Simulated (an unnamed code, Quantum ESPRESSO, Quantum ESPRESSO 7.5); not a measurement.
# STM maps of W(110), 3 layers, 2×2 cell, C on a longbridge site

Aim: filled- and empty-state images of W(110), 3 layers, 2×2 cell, C on a longbridge site in the Tersoff-Hamann picture.

Program: Quantum ESPRESSO 7.5. Level of theory: plane-wave DFT, LDA, GBRV ultrasoft pseudopotentials (geometry and cross-check by the unnamed code with PAW datasets; geometry under PBE). Results are calculated unless marked as measured.

### 1. Starting point

The cell holds 13 atoms: 12 W and 1 C. Cell: a = 5.473 Å, b = 5.473 Å, c = 21.469 Å, α = 90.0°, β = 90.0°, γ = 70.5°. It derives from W. Vacuum lies along c.

### 2. Geometry from the unnamed code

The geometry comes first, from a plane-wave PAW code, so that the later runs on this slab share one structure.

Input file input.yaml:

```yaml
crystal:
  lattice:
    - [4.4689148571, -3.16, 0.0]
    - [4.4689148571, 3.16, 0.0]
    - [0.0, 0.0, 21.4689148571]
  atoms:
    - { symbol: W, position: [0.0, 0.0, 0.3493422956] }
    - { symbol: W, position: [0.0, 0.5, 0.3493422956] }
    - { symbol: W, position: [0.5, 0.0, 0.3493422956] }
    - { symbol: W, position: [0.5, 0.5, 0.3493422956] }
    - { symbol: W, position: [0.25, 0.25, 0.4534210273] }
    - { symbol: W, position: [0.25, 0.75, 0.4534210273] }
    - { symbol: W, position: [0.75, 0.25, 0.4534210273] }
    - { symbol: W, position: [0.75, 0.75, 0.4534210273] }
    - { symbol: W, position: [0.0, 0.0, 0.5574997589] }
    - { symbol: W, position: [0.0, 0.5, 0.5574997589] }
    - { symbol: W, position: [0.5, 0.0, 0.5574997589] }
    - { symbol: W, position: [0.5, 0.5, 0.5574997589] }
    - { symbol: C, position: [0.25, 0.25, 0.6404050966] }
kpoints:
  mp_grid: { grid: [4, 4, 1] }
hamiltonian:
  xc: pbe
scf:
  occupations: { method: fermi_dirac, width: 0.05 }
  convergence: { dr2_threshold: 1.0e-08 }
relax:
  f_tol: 0.02
  constraints: [{ sites: [0, 1, 2, 3] }]
output:
  write_potential: true
  write_density: true
  volumetric_format: npy
```

The run is started by

```sh
$ dft run input.yaml --threads 4 --pin off --max-ram 8192MiB --backend cpu --events-out ev --progress --plain --runs-dir out
```

Numbers of over 12 decimals in the logs are rounded to 6 here.

Log:

```text
Engine: dft, aarch64-unknown-linux-gnu
Pseudopotentials: kind: paw
Pseudopotential: W, paw, valence charge 14, recommended cutoff 420 eV (normal), W.paw
Pseudopotential: C, paw, valence charge 4, recommended cutoff 420 eV (normal), C.paw
Functional definition: PBE
  parameter kappa = 0.804
  parameter beta = 0.066725
  exchange = pbe_x(kappa = kappa, mu = beta*pi^2/3)
  correlation = pbe_c(beta = beta)
Crystal: 13 atoms, lattice volume = 606.358 Å³
Basis set: ecut = 420 eV, 11843 PW (Γ), exchange–correlation on 80×80×288 points (8 copies of the dense FFT grid, shifted against one another)
Bands: 104, of which v1, the nominal top of the filled ones, is band 86 counted from 1 (85 counted from 0)
Symmetry: 4 space group operations
Space group: Cmm2 (ITA 35), of the structure as read, at distance tolerance 8.5e-5 Å
k-points: 7 of 16
Non-local potential: W, projectors of the file, l = 0: 3, l = 1: 2, l = 2: 2, l = 3: 1
Non-local potential: C, projectors of the file, l = 0: 2, l = 1: 2, l = 2: 1
PAW form: soft (Blöchl's): semilocal exchange-correlation on the pseudo side does not see the compensation charge
PAW one-centre angular grid: W, 590 points (default); XC on 64 Gauss nodes
PAW one-centre angular grid: C, 110 points (default); XC on 64 Gauss nodes
Initial density: superposition of atomic densities (neutral atoms: chi_scale 0, normalization atom), corrected by the library's trained network
Initial wavefunctions: pseudopotential atomic-orbital guess
Functional: x = pbe(κ = 0.804, μ = 0.219515), c = pbe(β = 0.066725)
SCF iter   1: F=—  HF=-124855.280974 eV  |F-HF|=—  |Δ(HF+E_count)|=         —  Δρ=1.02e-2  dr2=7.33e0  ethr=1.77e-3  ⟨swp⟩=9.9  Hψ=3736  notcnv=0  defer=5
preconditioner: auto → LDOS  [metal: Δε(μ)=0.051 eV  Ē_g=4.585 eV  σ=0.050 eV  W_gap=0.25  n_scr=102 (ndim 8)  ℏωp=13.1 eV  f_vac=0.580  D(μ)=10.52/eV (n_scr^D=62)  β→1.0]
SCF iter   2: F=—  HF=-124855.212417 eV  |F-HF|=—  |Δ(HF+E_count)|=   6.86e-2  Δρ=9.70e-3  dr2=2.66e0  ethr=1.77e-3  ⟨swp⟩=3.4  Hψ=1228  notcnv=0  defer=29
SCF iter   3: F=—  HF=-124854.991509 eV  |F-HF|=—  |Δ(HF+E_count)|=   2.21e-1  Δρ=1.24e-3  dr2=4.15e-2  ethr=1.55e-3  ⟨swp⟩=2.0  Hψ=1098  notcnv=0  defer=24
SCF iter   4: F=—  HF=-124854.995669 eV  |F-HF|=—  |Δ(HF+E_count)|=   4.16e-3  Δρ=4.95e-4  dr2=6.53e-3  ethr=2.42e-5  ⟨swp⟩=2.4  Hψ=1091  notcnv=0  defer=29
SCF iter   5: F=—  HF=-124854.995406 eV  |F-HF|=—  |Δ(HF+E_count)|=   2.63e-4  Δρ=1.99e-4  dr2=6.45e-4  ethr=3.80e-6  ⟨swp⟩=2.0  Hψ=951  notcnv=0  defer=29
SCF iter   6: F=—  HF=-124854.995452 eV  |F-HF|=—  |Δ(HF+E_count)|=   4.61e-5  Δρ=9.05e-5  dr2=1.04e-4  ethr=3.75e-7  ⟨swp⟩=2.9  Hψ=985  notcnv=0  defer=29
SCF iter   7: F=—  HF=-124854.995415 eV  |F-HF|=—  |Δ(HF+E_count)|=   3.70e-5  Δρ=2.67e-5  dr2=8.44e-6  ethr=6.07e-8  ⟨swp⟩=3.0  Hψ=1015  notcnv=0  defer=29
SCF iter   8: F=—  HF=-124854.995885 eV  |F-HF|=—  |Δ(HF+E_count)|=   4.70e-4  Δρ=1.10e-5  dr2=1.11e-6  ethr=4.91e-9  ⟨swp⟩=2.9  Hψ=1098  notcnv=0  defer=29
SCF iter   9: F=—  HF=-124854.995887 eV  |F-HF|=—  |Δ(HF+E_count)|=   1.17e-6  Δρ=3.79e-6  dr2=1.70e-7  ethr=6.48e-10  ⟨swp⟩=2.7  Hψ=1131  notcnv=0  defer=29
SCF iter  10: F=-124854.995887 eV  HF=-124854.995887 eV  |F-HF|=5.85e-8  |Δ(HF+E_count)|=   1.33e-7  Δρ=1.24e-6  dr2=8.69e-9  ethr=5.81e-12  ⟨swp⟩=10.0  Hψ=5746  notcnv=0
SCF 1 converged in 10 iterations: F = -124854.995887 eV  dr2 = 8.69e-9
  greatest PAW one-centre occupation: 1.000 electrons in one spin orbital (limit 2), on the W atom at site 10 (counted from 0), in its partial waves of l = 0
relax step   1: F+E_penalty+E_count = -124854.99588675 eV  Δ(F+E_penalty+E_count) = +0.000e0 eV  max|allowed force component| = 5.206e0 eV/Å  Δτ_max = 0.0000 Å  (10 SCF iters, accepted)
Initial density: handed on by an earlier stage of this run
Initial wavefunctions: those handed on with the density
iter 1 solved again at ethr=4.42e-4 eV; its pass at ethr=3.10e-3 eV (dr2=7.60e-1 eV) is discarded
SCF iter   1: F=—  HF=-124856.287737 eV  |F-HF|=—  |Δ(HF+E_count)|=         —  Δρ=7.93e-3  dr2=7.76e-1  ethr=4.42e-4  ⟨swp⟩=2.0  Hψ=2503  notcnv=0  defer=35
preconditioner: auto → LDOS  [metal: Δε(μ)=0.105 eV  Ē_g=4.604 eV  σ=0.050 eV  W_gap=0.40  n_scr=102 (ndim 8)  ℏωp=13.1 eV  f_vac=0.583  D(μ)=11.03/eV (n_scr^D=62)  β→1.0]
SCF iter   2: F=—  HF=-124856.253084 eV  |F-HF|=—  |Δ(HF+E_count)|=   3.47e-2  Δρ=6.37e-3  dr2=4.88e-1  ethr=4.42e-4  ⟨swp⟩=3.1  Hψ=1380  notcnv=0  defer=35
SCF iter   3: F=—  HF=-124856.179245 eV  |F-HF|=—  |Δ(HF+E_count)|=   7.38e-2  Δρ=1.04e-3  dr2=1.75e-2  ethr=2.84e-4  ⟨swp⟩=3.0  Hψ=1173  notcnv=0  defer=35
SCF iter   4: F=—  HF=-124856.176746 eV  |F-HF|=—  |Δ(HF+E_count)|=   2.50e-3  Δρ=3.21e-4  dr2=2.02e-3  ethr=1.02e-5  ⟨swp⟩=3.0  Hψ=1194  notcnv=0  defer=35
SCF iter   5: F=—  HF=-124856.176651 eV  |F-HF|=—  |Δ(HF+E_count)|=   9.43e-5  Δρ=9.70e-5  dr2=9.07e-5  ethr=1.17e-6  ⟨swp⟩=2.3  Hψ=1044  notcnv=0  defer=35
SCF iter   6: F=—  HF=-124856.176625 eV  |F-HF|=—  |Δ(HF+E_count)|=   2.65e-5  Δρ=3.28e-5  dr2=1.32e-5  ethr=5.28e-8  ⟨swp⟩=2.3  Hψ=1094  notcnv=0  defer=35
SCF iter   7: F=—  HF=-124856.177123 eV  |F-HF|=—  |Δ(HF+E_count)|=   4.98e-4  Δρ=1.03e-5  dr2=1.21e-6  ethr=7.65e-9  ⟨swp⟩=2.0  Hψ=978  notcnv=0  defer=35
SCF iter   8: F=—  HF=-124856.177123 eV  |F-HF|=—  |Δ(HF+E_count)|=   3.02e-7  Δρ=3.42e-6  dr2=1.23e-7  ethr=7.04e-10  ⟨swp⟩=2.9  Hψ=1118  notcnv=0  defer=35
SCF iter   9: F=—  HF=-124856.177124 eV  |F-HF|=—  |Δ(HF+E_count)|=   1.69e-7  Δρ=1.11e-6  dr2=1.42e-8  ethr=7.13e-11  ⟨swp⟩=3.0  Hψ=1074  notcnv=0  defer=35
SCF iter  10: F=-124856.177124 eV  HF=-124856.177124 eV  |F-HF|=4.80e-9  |Δ(HF+E_count)|=   4.72e-8  Δρ=4.28e-7  dr2=2.36e-9  ethr=5.81e-12  ⟨swp⟩=11.0  Hψ=5182  notcnv=0
SCF 2 converged in 10 iterations: F = -124856.177124 eV  dr2 = 2.36e-9
relax step   2: F+E_penalty+E_count = -124856.17712371 eV  Δ(F+E_penalty+E_count) = -1.181e0 eV  max|allowed force component| = 4.365e0 eV/Å  Δτ_max = 0.1949 Å  (10 SCF iters, accepted)
iter 1 solved again at ethr=2.93e-4 eV; its pass at ethr=3.10e-3 eV (dr2=5.04e-1 eV) is discarded
SCF iter   1: F=—  HF=-124856.963091 eV  |F-HF|=—  |Δ(HF+E_count)|=         —  Δρ=6.97e-3  dr2=5.22e-1  ethr=2.93e-4  ⟨swp⟩=2.1  Hψ=2601  notcnv=0  defer=35
preconditioner: auto → LDOS  [insulator: Δε(μ)=0.133 eV  Ē_g=4.663 eV  σ=0.050 eV  W_gap=0.50  n_scr=102 (ndim 8)  ℏωp=13.1 eV  f_vac=0.585  D(μ)=10.13/eV (n_scr^D=60)  ε∞_Penn≈8.9  β→1.0]
SCF iter   2: F=—  HF=-124856.919996 eV  |F-HF|=—  |Δ(HF+E_count)|=   4.31e-2  Δρ=5.04e-3  dr2=2.75e-1  ethr=2.93e-4  ⟨swp⟩=3.1  Hψ=1455  notcnv=0  defer=35
SCF iter   3: F=—  HF=-124856.866158 eV  |F-HF|=—  |Δ(HF+E_count)|=   5.38e-2  Δρ=7.17e-4  dr2=7.34e-3  ethr=1.60e-4  ⟨swp⟩=3.0  Hψ=1176  notcnv=0  defer=35
SCF iter   4: F=—  HF=-124856.865156 eV  |F-HF|=—  |Δ(HF+E_count)|=   1.00e-3  Δρ=2.35e-4  dr2=1.24e-3  ethr=4.27e-6  ⟨swp⟩=3.0  Hψ=1232  notcnv=0  defer=35
SCF iter   5: F=—  HF=-124856.865166 eV  |F-HF|=—  |Δ(HF+E_count)|=   1.02e-5  Δρ=7.23e-5  dr2=5.03e-5  ethr=7.18e-7  ⟨swp⟩=2.0  Hψ=966  notcnv=0  defer=35
SCF iter   6: F=—  HF=-124856.865108 eV  |F-HF|=—  |Δ(HF+E_count)|=   5.85e-5  Δρ=3.40e-5  dr2=1.38e-5  ethr=2.92e-8  ⟨swp⟩=3.1  Hψ=1149  notcnv=0  defer=35
SCF iter   7: F=—  HF=-124856.865589 eV  |F-HF|=—  |Δ(HF+E_count)|=   4.82e-4  Δρ=1.05e-5  dr2=1.03e-6  ethr=8.04e-9  ⟨swp⟩=2.1  Hψ=974  notcnv=0  defer=35
SCF iter   8: F=—  HF=-124856.865590 eV  |F-HF|=—  |Δ(HF+E_count)|=   3.96e-7  Δρ=2.63e-6  dr2=6.60e-8  ethr=5.99e-10  ⟨swp⟩=2.9  Hψ=1096  notcnv=0  defer=35
SCF iter   9: F=-124856.865590 eV  HF=-124856.865590 eV  |F-HF|=2.87e-8  |Δ(HF+E_count)|=   9.39e-8  Δρ=9.69e-7  dr2=9.57e-9  ethr=5.81e-12  ⟨swp⟩=11.7  Hψ=5530  notcnv=0
SCF 3 converged in 9 iterations: F = -124856.865590 eV  dr2 = 9.57e-9
relax step   3: F+E_penalty+E_count = -124856.86558988 eV  Δ(F+E_penalty+E_count) = -6.885e-1 eV  max|allowed force component| = 1.826e0 eV/Å  Δτ_max = 0.1949 Å  (9 SCF iters, accepted)
[...]
relax step   4: F+E_penalty+E_count = -124857.13149523 eV  Δ(F+E_penalty+E_count) = -2.659e-1 eV  max|allowed force component| = 9.454e-1 eV/Å  Δτ_max = 0.2000 Å  (10 SCF iters, accepted)
[...]
relax step   5: F+E_penalty+E_count = -124857.18832930 eV  Δ(F+E_penalty+E_count) = -5.683e-2 eV  max|allowed force component| = 4.802e-1 eV/Å  Δτ_max = 0.1478 Å  (10 SCF iters, accepted)
[...]
relax step   6: F+E_penalty+E_count = -124857.21473148 eV  Δ(F+E_penalty+E_count) = -2.640e-2 eV  max|allowed force component| = 1.170e-1 eV/Å  Δτ_max = 0.0343 Å  (9 SCF iters, accepted)
[...]
relax step   7: F+E_penalty+E_count = -124857.21659145 eV  Δ(F+E_penalty+E_count) = -1.860e-3 eV  max|allowed force component| = 3.847e-2 eV/Å  Δτ_max = 0.0105 Å  (8 SCF iters, accepted)
SCF iter   1: F=—  HF=-124857.217065 eV  |F-HF|=—  |Δ(HF+E_count)|=         —  Δρ=5.38e-4  dr2=2.53e-3  ethr=2.39e-5  ⟨swp⟩=2.4  Hψ=1281  notcnv=0  defer=30
preconditioner: auto → LDOS  [metal: Δε(μ)=0.024 eV  Ē_g=4.730 eV  σ=0.050 eV  W_gap=0.12  n_scr=102 (ndim 8)  ℏωp=13.1 eV  f_vac=0.593  D(μ)=9.94/eV (n_scr^D=60)  β→1.0]
SCF iter   2: F=—  HF=-124857.216680 eV  |F-HF|=—  |Δ(HF+E_count)|=   3.85e-4  Δρ=1.98e-4  dr2=6.62e-4  ethr=1.47e-6  ⟨swp⟩=2.7  Hψ=1152  notcnv=0  defer=29
SCF iter   3: F=—  HF=-124857.216626 eV  |F-HF|=—  |Δ(HF+E_count)|=   5.40e-5  Δρ=8.94e-5  dr2=1.44e-4  ethr=3.85e-7  ⟨swp⟩=3.6  Hψ=1445  notcnv=0  defer=29
SCF iter   4: F=—  HF=-124857.216619 eV  |F-HF|=—  |Δ(HF+E_count)|=   6.49e-6  Δρ=3.67e-5  dr2=1.69e-5  ethr=8.36e-8  ⟨swp⟩=2.4  Hψ=1044  notcnv=0  defer=29
SCF iter   5: F=—  HF=-124857.216568 eV  |F-HF|=—  |Δ(HF+E_count)|=   5.11e-5  Δρ=9.65e-6  dr2=2.35e-6  ethr=9.82e-9  ⟨swp⟩=2.1  Hψ=979  notcnv=0  defer=29
SCF iter   6: F=—  HF=-124857.217046 eV  |F-HF|=—  |Δ(HF+E_count)|=   4.78e-4  Δρ=3.09e-6  dr2=1.48e-7  ethr=1.36e-9  ⟨swp⟩=2.0  Hψ=984  notcnv=0  defer=29
SCF iter   7: F=—  HF=-124857.217046 eV  |F-HF|=—  |Δ(HF+E_count)|=   4.85e-8  Δρ=1.21e-6  dr2=1.83e-8  ethr=8.61e-11  ⟨swp⟩=3.4  Hψ=1423  notcnv=0  defer=29
SCF iter   8: F=-124857.217046 eV  HF=-124857.217046 eV  |F-HF|=9.31e-9  |Δ(HF+E_count)|=   2.57e-8  Δρ=4.14e-7  dr2=2.18e-9  ethr=5.81e-12  ⟨swp⟩=10.9  Hψ=5192  notcnv=0
SCF 8 converged in 8 iterations: F = -124857.217046 eV  dr2 = 2.18e-9
relax step   8: F+E_penalty+E_count = -124857.21704568 eV  Δ(F+E_penalty+E_count) = -4.542e-4 eV  max|allowed force component| = 1.342e-2 eV/Å  Δτ_max = 0.0109 Å  (8 SCF iters, accepted)
NSCF: frozen V_eff on 7 k-points
the band table was solved once a step of the walk had ended and its energy, with any forces and stress, was formed, with the checks that follow a solve (3893 applications of the Hamiltonian). They found nothing against the state; the energy, forces and stress were not computed again (output.eigenvalues in the input reference)
WARN: The output density's exchange-correlation potential varies sharply where the density is thin. Do not read a vacuum level from v_tot or v_xc, or from such a field of the output density. On a cell that repeats whose density bears no net charge and no dipole along the vacuum's axis use v_es (v_loc + v_h of the components); under efield.dipole_correction with no amplitude use v_es + v_field, which holds any externa [...]
SCF converged after 8 iterations
Free energy (F): -124857.217046 eV
Harris-Foulkes:  -124857.217046 eV  (|F-HF|=9.31e-9)
Internal energy: -124857.137648 eV  (E = F + TS)
E sigma→0 (E₀):  -124857.177347 eV
Entropy (-TS):   -0.079398 eV (-6.108 meV/atom)
Fermi energy:    3.844802 eV
--- Per-component energies (eV) ---
  E_band       = -4103.512860
  E_kinetic    = 5463.842489
  E_local      = -170037.402571  (includes V_loc(G=0)·N_el)
  E_nonlocal   = 40.301303
  E_hartree    = 82420.096630
  E_xc         = -3236.669046
  E_vxc        = -2905.399289  (∫ρ·V_xc dr)
  E_paw        = -102848.467032  (= ΣΔE_a)
  E_vpaw       = -1505.034881  (= ΣTr[D̂ρ^β])
  E_aug_tail   = -0.000700  (compensation charges beyond the density's cutoff)
  E_ewald      = 63341.161279
  E_smearing   = -0.079398  (= −TS)
  E_closure    = 0.000000  (closes the sum)
  Σ components = -124857.217046   (vs F -124857.217046, Δ=0.00e0)
--- Forces (eV/Å), atoms counted from 1 ---
  atom   1  W      0.05019292    -0.00000000    -0.04148504
  atom   2  W      0.00000000     0.12198505     0.04179636
  atom   3  W      0.00000000    -0.12198505     0.04179636
  atom   4  W     -0.05019292    -0.00000000    -0.04148504
  atom   5  W      0.00000000     0.00000000     0.01039472
  atom   6  W      0.00000000    -0.00000000     0.00028426
  atom   7  W      0.00000000     0.00000000     0.00028426
  atom   8  W      0.00000000     0.00000000     0.00430495
  atom   9  W      0.00570607     0.00000000    -0.00081521
  atom  10  W      0.00000000     0.01175124    -0.01341924
  atom  11  W      0.00000000    -0.01175124    -0.01341924
  atom  12  W     -0.00570607    -0.00000000    -0.00081521
  atom  13  C      0.00000000     0.00000000     0.01259940
  max |Σ_I F_I| component: 2.13e-5 eV/Å
--- Band table (eV; the first three rows and the last of 7) ---
  k-point 0: bands = [... 82 lower, 4.0340, 4.4552, 4.4880, 4.5535, 4.8509, 5.1229, 5.2375, 5.4305, ... 14 higher]
  k-point 1: bands = [... 82 lower, 3.4782, 3.4950, 3.7462, 3.8786, 4.2463, 4.5105, 4.7524, 5.0511, ... 14 higher]
  k-point 2: bands = [... 82 lower, 2.9712, 3.0060, 3.1192, 3.1359, 4.0041, 4.1138, 4.3376, 4.3657, ... 14 higher]
  k-point 6: bands = [... 82 lower, 2.8793, 3.1391, 3.1547, 3.3230, 3.3316, 3.5307, 3.5614, 4.1158, ... 14 higher]
--- Relaxed structure (8 steps of the walk, 8 accepted, 0 SCFs on fresh bases) ---
  F+E_penalty+E_count = -124857.21704568 eV   max|allowed force component| = 1.342e-2 eV/Å
  atoms:
    - { symbol: W, position: [0.0, 0.0, 0.349342] }
    - { symbol: W, position: [2.7755575615628914e-17, 0.500000, 0.349342] }
    - { symbol: W, position: [0.500000, 2.7755575615628914e-17, 0.349342] }
    - { symbol: W, position: [0.500000, 0.500000, 0.349342] }
    - { symbol: W, position: [0.250000, 0.250000, 0.450312] }
    - { symbol: W, position: [0.25, 0.750000, 0.453195] }
    - { symbol: W, position: [0.750000, 0.25, 0.453195] }
    - { symbol: W, position: [0.750000, 0.750000, 0.448586] }
    - { symbol: W, position: [0.00742984, 0.00742984, 0.556154] }
    - { symbol: W, position: [-0.013551, 0.513551, 0.555643] }
    - { symbol: W, position: [0.513551, -0.013551, 0.555643] }
    - { symbol: W, position: [0.492570, 0.492570, 0.556154] }
    - { symbol: C, position: [0.250000, 0.250000, 0.606212] }
```

The job ended after 69 s (4 threads of Arm Neoverse V2, shared host; peak memory 1.6 GiB).

Step by step:

```
step  energy less that of the first step (eV)  largest force component (eV/Å)
   1                                   0.0000                          5.2060
   2                                  -1.1812                          4.3654
   3                                  -1.8697                          1.8257
   4                                  -2.1356                          0.9454
   5                                  -2.1924                          0.4802
   6                                  -2.2188                          0.1170
   7                                  -2.2207                          0.0385
   8                                  -2.2212                          0.0134
```

Forces are held to the 4 operations that the run works with; a distortion that breaks them can't arise in this run.

The atoms that moved most (Å):

```
atom      dx      dy      dz  length
 C13   0.000   0.000  -0.734   0.734
  W8   0.000   0.000  -0.104   0.104
 W10   0.000   0.086  -0.040   0.094
 W11   0.000  -0.086  -0.040   0.094
 W12  -0.066   0.000  -0.029   0.072
  W9   0.066   0.000  -0.029   0.072
  W5   0.000   0.000  -0.067   0.067
```

The relaxation lowers the energy by 171 meV an atom. Held were the atoms numbered 1, 2, 3 and 4; the forces quoted are those on the free ones.

This step gave:

| Item | Value |
| --- | --- |
| free energy | -124857.2170 eV |
| energy at zero smearing | -124857.1773 eV |
| smearing term TS | 0.07940 eV |
| Fermi energy | 3.845 eV |
| symmetry operations | 4 |

(Part 1 of 4 ends here.)

[Logs are printed without paths, hosts, clocks, repeated set-up lines and the standing remarks that a program may print on its own settings, such as how far it seeks lower states.]

[Hosts, paths, dates, database ids (printed as entryN), source tags and the programs' standing remarks are cut or masked in the printed files.]

[Maps of the electrostatic potential energy from the unnamed code leave out the sawtooth potential of an applied field or a dipole correction, so their vacuum need not be flat; planar profiles and work functions include it.]
